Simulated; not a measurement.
**Dielectric function and optical constants of WS2 (Tungstenite)**

Aim: the dielectric function of WS2 (Tungstenite), and the optical constants that follow from it. The cell comes from an older database entry, whose edges can differ from later determinations, mostly by under a per cent.

Method: DFT, PBE, plane-wave PAW, default files, scalar-relativistic, independent-particle optical response without local fields.

The database entry behind the starting cell differs from later determinations by our own check (an axis about 1.4 % long against later determinations), so it need not match the best structure at ambient conditions.

### 1. Set-up

Symmetry: P6_3/mmc, No. 194, hexagonal system. Conventional cell: a = 3.180 Å, b = 3.180 Å, c = 12.500 Å, α = 90.00°, β = 90.00°, γ = 120.00°. W has 6 S at 2.41 Å nearest. Nearest to S lie 3 W at 2.41 Å. Farther neighbours and most contacts between anions are not listed.

### 2. Ground state and bands

First the ground state: is it a metal or has it a gap?

This step: DFT, PBE, plane-wave PAW, default files, scalar-relativistic, ground state.

The input, input.yaml:

```yaml
crystal:
  lattice:
    - [3.18, 0.0, 0.0]
    - [-1.59, 2.753960784, 0.0]
    - [0.0, 0.0, 12.5]
  atoms:
    - { symbol: W, position: [0.6666666667, 0.3333333333, 0.75] }
    - { symbol: W, position: [0.3333333333, 0.6666666667, 0.25] }
    - { symbol: S, position: [0.6666666667, 0.3333333333, 0.375] }
    - { symbol: S, position: [0.3333333333, 0.6666666667, 0.875] }
    - { symbol: S, position: [0.6666666667, 0.3333333333, 0.125] }
    - { symbol: S, position: [0.3333333333, 0.6666666667, 0.625] }
kpoints:
  mp_grid: { grid: [8, 8, 2] }
  band_path:
    path:
      - [[0.0, 0.0, 0.0], [0.5, 0.0, 0.0], [0.33333333, 0.33333333, 0.0], [0.0, 0.0, 0.0], [0.0, 0.0, 0.5], [0.5, 0.0, 0.5], [0.33333333, 0.33333333, 0.5], [0.0, 0.0, 0.5]]
      - [[0.5, 0.0, 0.5], [0.5, 0.0, 0.0]]
      - [[0.33333333, 0.33333333, 0.0], [0.33333333, 0.33333333, 0.5]]
    npoints: 6
scf:
  occupations: { method: fermi_dirac, width: 0.05 }
  n_extra_bands: 10
hamiltonian:
  xc: pbe
  pseudopotentials: { kind: paw }
output:
  forces: true
  stress: true
  populations: true
  write_bands: true
  write_density: true
  write_potential: true
  elf: true
  volumetric_format: npy
```

Command:

```console
dft run input.yaml --threads 4 --pin off --max-ram 8192MiB --backend cpu --events-out ev --progress --plain --runs-dir out
```

Numbers of over 12 decimals in the logs are rounded to 6 here.

The log of the run:

```text
scf.n_extra_bands = 10 over 26 filled bands (N_el = 52.0): the run solves 36 bands
Engine: dft, aarch64-unknown-linux-gnu
Pseudopotentials: kind: paw
Pseudopotential: W, paw, valence charge 14, recommended cutoff 420 eV (normal), W.paw
Pseudopotential: S, paw, valence charge 6, recommended cutoff 420 eV (normal), S.paw
Functional definition: PBE
  parameter kappa = 0.804
  parameter beta = 0.066725
  exchange = pbe_x(kappa = kappa, mu = beta*pi^2/3)
  correlation = pbe_c(beta = beta)
Crystal: 6 atoms, lattice volume = 109.470 Å³
Basis set: ecut = 420 eV, 2129 PW (Γ), exchange–correlation on 48×48×180 points (8 copies of the dense FFT grid, shifted against one another)
Bands: 36, of which v1, the nominal top of the filled ones, is band 26 counted from 1 (25 counted from 0)
Symmetry: 24 space group operations
Space group: P63/mmc (ITA 194), of the structure as read, at distance tolerance 4.8e-5 Å
k-points: 20 of 128
Non-local potential: W, projectors of the file, l = 0: 3, l = 1: 2, l = 2: 2, l = 3: 1
Non-local potential: S, projectors of the file, l = 0: 2, l = 1: 2, l = 2: 2
PAW form: soft (Blöchl's): semilocal exchange-correlation on the pseudo side does not see the compensation charge
PAW one-centre angular grid: W, 590 points (default); XC on 64 Gauss nodes
PAW one-centre angular grid: S, 110 points (default); XC on 64 Gauss nodes
Initial density: superposition of atomic densities (neutral atoms: chi_scale 0, normalization atom), corrected by the library's trained network
Initial wavefunctions: pseudopotential atomic-orbital guess
Functional: x = pbe(κ = 0.804, μ = 0.219515), c = pbe(β = 0.066725)
SCF iter   1: F=—  HF=-24382.790560 eV  |F-HF|=—  |Δ(HF+E_count)|=         —  Δρ=5.05e-3  dr2=1.46e-2  ethr=1.77e-3  ⟨swp⟩=6.7  Hψ=3414  notcnv=0  defer=1
preconditioner: auto → Resta (q_TF=auto, 2.410 Å⁻¹)  ε∞=6.1  [insulator: Δε(μ)=1.181 eV  Ē_g=9.420 eV  σ=0.050 eV  W_gap=1.00  n_scr=26 (ndim 8)  ℏωp=21.3 eV  f_vac=0.025  D(μ)=0.00/eV (n_scr^D=0)  ε∞_Penn≈6.1]
SCF iter   2: F=—  HF=-24382.795148 eV  |F-HF|=—  |Δ(HF+E_count)|=   4.59e-3  Δρ=2.70e-3  dr2=2.01e-3  ethr=2.81e-5  ⟨swp⟩=2.1  Hψ=1107  notcnv=0  defer=21
SCF iter   3: F=—  HF=-24382.798973 eV  |F-HF|=—  |Δ(HF+E_count)|=   3.82e-3  Δρ=1.12e-3  dr2=4.01e-4  ethr=3.87e-6  ⟨swp⟩=2.4  Hψ=994  notcnv=0  defer=21
SCF iter   4: F=—  HF=-24382.799810 eV  |F-HF|=—  |Δ(HF+E_count)|=   8.37e-4  Δρ=6.66e-5  dr2=8.32e-6  ethr=7.72e-7  ⟨swp⟩=2.0  Hψ=996  notcnv=0  defer=21
SCF iter   5: F=—  HF=-24382.799822 eV  |F-HF|=—  |Δ(HF+E_count)|=   1.16e-5  Δρ=1.81e-5  dr2=5.82e-7  ethr=1.60e-8  ⟨swp⟩=2.1  Hψ=972  notcnv=0  defer=21
SCF iter   6: F=-24382.799822 eV  HF=-24382.799822 eV  |F-HF|=5.22e-9  |Δ(HF+E_count)|=   3.25e-8  Δρ=6.36e-6  dr2=6.01e-8  ethr=1.92e-10  ⟨swp⟩=14.4  Hψ=5204  notcnv=0
SCF 1 converged in 6 iterations: F = -24382.799822 eV  dr2 = 6.01e-8
  greatest PAW one-centre occupation: 1.000 electrons in one spin orbital (limit 2), on the W atom at site 1 (counted from 0), in its partial waves of l = 0
NSCF: frozen V_eff on 57 k-points
SCF converged after 6 iterations
Free energy (F): -24382.799822 eV
Harris-Foulkes:  -24382.799822 eV  (|F-HF|=5.22e-9)
Internal energy: -24382.799821 eV  (E = F + TS)
E sigma→0 (E₀):  -24382.799822 eV
Entropy (-TS):   -0.000001 eV (-0.000 meV/atom)
Fermi energy:    11.794182 eV
--- Per-component energies (eV) ---
  E_band       = -396.023601
  E_kinetic    = 1332.610420
  E_local      = -3640.450991  (includes V_loc(G=0)·N_el)
  E_nonlocal   = 114.704650
  E_hartree    = 1448.736130
  E_xc         = -924.383432
  E_vxc        = -830.174653  (∫ρ·V_xc dr)
  E_paw        = -19526.253363  (= ΣΔE_a)
  E_vpaw       = -270.179381  (= ΣTr[D̂ρ^β])
  E_aug_tail   = -0.000119  (compensation charges beyond the density's cutoff)
  E_ewald      = -3187.763116
  E_smearing   = -0.000001  (= −TS)
  E_closure    = 0.000000  (closes the sum)
  Σ components = -24382.799822   (vs F -24382.799822, Δ=0.00e0)
--- Forces (eV/Å), atoms counted from 1 ---
  atom   1  W      0.00000000    -0.00000000    -0.00000000
  atom   2  W     -0.00000000     0.00000000     0.00000000
  atom   3  S      0.00000000    -0.00000000     0.12957680
  atom   4  S     -0.00000000     0.00000000     0.12957680
  atom   5  S      0.00000000    -0.00000000    -0.12957680
  atom   6  S     -0.00000000     0.00000000    -0.12957680
  max |Σ_I F_I| component: 5.55e-17 eV/Å
--- Stress (GPa, compression-positive) ---
        1.663643       0.000000      -0.000000
        0.000000       1.663643      -0.000000
       -0.000000      -0.000000       3.508480
  P = ⅓ Tr σ = 2.2786 GPa (22.786 kbar)
--- Band table (eV; the first three rows and the last of 20) ---
  k-point 0: bands = [... 22 lower, 8.9991, 9.6947, 10.1736, 11.2656, 13.5106, 13.5106, 13.5185, 13.5185, ... 6 higher]
  k-point 1: bands = [... 22 lower, 8.9779, 8.9779, 10.9618, 10.9618, 13.5075, 13.5075, 13.5075, 13.5075, ... 6 higher]
  k-point 2: bands = [... 22 lower, 9.0181, 9.8758, 10.1580, 10.7890, 13.1084, 13.3548, 13.3813, 13.5075, ... 6 higher]
  k-point 19: bands = [... 22 lower, 8.3340, 8.3340, 10.4282, 10.4282, 12.7087, 12.7087, 14.0020, 14.0020, ... 6 higher]
--- Löwdin populations: 6 sites ---
  site symbol       q [e]
     0      W     13.5340
     1      W     13.5340
     2      S      6.1152
     3      S      6.1152
     4      S      6.1152
     5      S      6.1152
  spilling = 0.009058 (of n_electrons = 52.000000)
```

Wall time 3.5 s (4 threads of Arm Neoverse V1, shared host); peak memory 0.45 GiB.

Reading the cycles: dr2 is the Hartree energy of the density residual (eV), the measure of convergence; HF is the Harris–Foulkes estimate of the energy, which meets the free energy F at convergence.

Read-outs, printed or worked out from the files:

- free energy: -24382.7998 eV
- Fermi energy: 11.79 eV
- gap by band count: 1.189 eV
- electrons: 52
- symmetry operations: 24
- pressure: 2.279 GPa
- volume: 109.5 Å³
- gap on the path: 1.046 eV
- least direct gap on the path: 1.739 eV

There is a gap, 1.05 eV on the path, so no carriers' term is needed. The cell is left with a pressure of 2.3 GPa and forces up to 0.13 eV/Å, as it stands unrelaxed at this level.

The electronic bands at the labelled points (eV, zero at the Fermi level; v1 is the highest filled band, c1 the lowest empty one):

```csv
point,v4,v3,v2,v1,c1,c2,c3,c4
Γ,-2.79,-2.10,-1.62,-0.53,1.72,1.72,1.72,1.72
halfway,-3.10,-2.40,-2.09,-1.97,0.86,1.30,1.48,1.74
M,-2.54,-2.38,-2.19,-2.03,1.67,1.71,2.03,2.25
halfway,-3.45,-3.12,-1.73,-1.52,1.32,1.40,2.25,2.31
K,-3.43,-3.43,-1.26,-1.10,0.64,0.64,1.66,2.73
halfway,-2.63,-2.35,-2.06,-2.02,0.52,1.26,1.50,1.63
Γ,-2.79,-2.10,-1.62,-0.53,1.72,1.72,1.72,1.72
halfway,-2.80,-2.61,-1.23,-0.60,1.72,1.72,1.72,1.72
A,-2.82,-2.82,-0.83,-0.83,1.71,1.71,1.71,1.71
halfway,-2.83,-2.83,-2.00,-2.00,1.24,1.24,1.39,1.39
L,-2.46,-2.46,-2.10,-2.10,1.69,1.69,2.15,2.15
halfway,-3.34,-3.34,-1.62,-1.62,1.36,1.36,2.29,2.29
H,-3.56,-3.56,-1.19,-1.19,0.64,0.64,2.12,2.12
halfway,-2.54,-2.54,-2.03,-2.03,0.87,0.87,1.62,1.62
A,-2.82,-2.82,-0.83,-0.83,1.71,1.71,1.71,1.71
jump to L,-2.46,-2.46,-2.10,-2.10,1.69,1.69,2.15,2.15
halfway,-2.52,-2.41,-2.17,-2.05,1.68,1.70,2.07,2.22
M,-2.54,-2.38,-2.19,-2.03,1.67,1.71,2.03,2.25
jump to K,-3.43,-3.43,-1.26,-1.10,0.64,0.64,1.66,2.73
halfway,-3.49,-3.49,-1.24,-1.13,0.64,0.64,1.79,2.53
H,-3.56,-3.56,-1.19,-1.19,0.64,0.64,2.12,2.12
```

Electrostatic potential energy in the ac plane at fractional y = 0.333, with atoms of W and S within 0.2 Å of it. With pseudopotentials it is smooth inside the atoms' cores, unlike the true potential.

Values in eV, 24 rows by 16 columns, each cell a mean:
```
 15  15  15  15  15  15  15  15  16  16  16  16  16  16  16  15
 13  11  11  10  11  12  13  14  15  15  15  15  15  15  14  14
  9   6   3   3   4   7  10  12  13  14  14  14  14  13  13  11
  8   7   5   5   6   8   9   9   8   6   5   4   5   7   9   9
  6   9  10  10   9   7   3  -5 -16 -25 -28 -28 -26 -19  -9   1
  1   7  10  11   9   4  -8 -27 -38 -38 -38 -38 -38 -38 -33 -14
  3   8  10  11   9   5  -4 -20 -34 -37 -38 -38 -38 -36 -26  -9
  8   9   9   9   9   8   6   2  -4 -11 -15 -16 -13  -7   0   5
  8   6   3   2   4   7   9  11  11  11  10  10  11  11  11  10
 10   8   6   5   7   9  11  13  14  14  15  15  14  14  13  12
 14  13  13  13  13  14  14  15  15  15  16  16  15  15  15  14
 16  15  15  15  15  15  16  16  16  16  16  16  16  16  16  16
 15  15  16  16  15  15  15  14  13  13  12  12  12  13  14  15
 13  14  15  15  14  13  11   6  -3 -10 -14 -15 -12  -5   3  10
  9  12  14  14  13  10   4 -11 -26 -26 -20 -19 -24 -28 -17   0
  8  11  11  11  11   9   5  -7 -21 -27 -25 -24 -26 -24 -12   2
  6   5   3   3   4   5   7   6   4   0  -3  -4  -1   3   6   7
  1  -4  -8  -9  -6  -2   3   7   9  10  11  11  10  10   8   5
  3  -1  -5  -5  -3   1   4   7   9   9   9   9   9   9   8   6
  8   8   7   7   7   8   7   3  -5 -12 -16 -17 -14  -7   1   6
  8  11  12  12  12  10   3 -11 -26 -26 -20 -19 -24 -28 -17   0
 10  13  14  14  13  11   6  -6 -20 -25 -23 -23 -25 -23 -11   3
 14  15  15  15  15  14  13  10   7   2  -1  -2   1   5   9  12
 16  16  16  16  16  16  15  15  15  15  14  14  14  15  15  15
```
Atoms in or near the plane, at fractional coordinates: W at (0.67, 0.75), S at (0.67, 0.38), S at (0.67, 0.12).

ELF in the ac plane at fractional y = 0.333, with atoms of W and S within 0.2 Å of it. It is the smooth field of the valence electrons, not physical close to the nuclei.

Ten even steps from '0' (0.02) to '9' (0.93), each cell a mean:
```
1233321000000000
6777764210000024
7788776432111246
6777775432222235
3455532245665432
2233213675224764
2234322466546753
4666653223444323
7777776532212246
7788776421001135
4667653100000012
0011100001111000
1000013578888753
6200147999999998
7411368874213788
6421368885324788
3111124667666765
2233322222222221
2222222334444432
4211246787667887
7421368873102688
7310268987556898
4100036899999987
0000001245665431
```
Atoms in or near the plane, at fractional coordinates: W at (0.67, 0.75), S at (0.67, 0.38), S at (0.67, 0.12).

[end of part 1 of 2]

[Logs are printed without paths, hosts, clocks, repeated set-up lines and the standing remarks that a program may print on its own settings, such as how far it seeks lower states.]

[Hosts, paths, dates, database ids (printed as entryN), source tags and the programs' standing remarks are cut or masked in the printed files.]
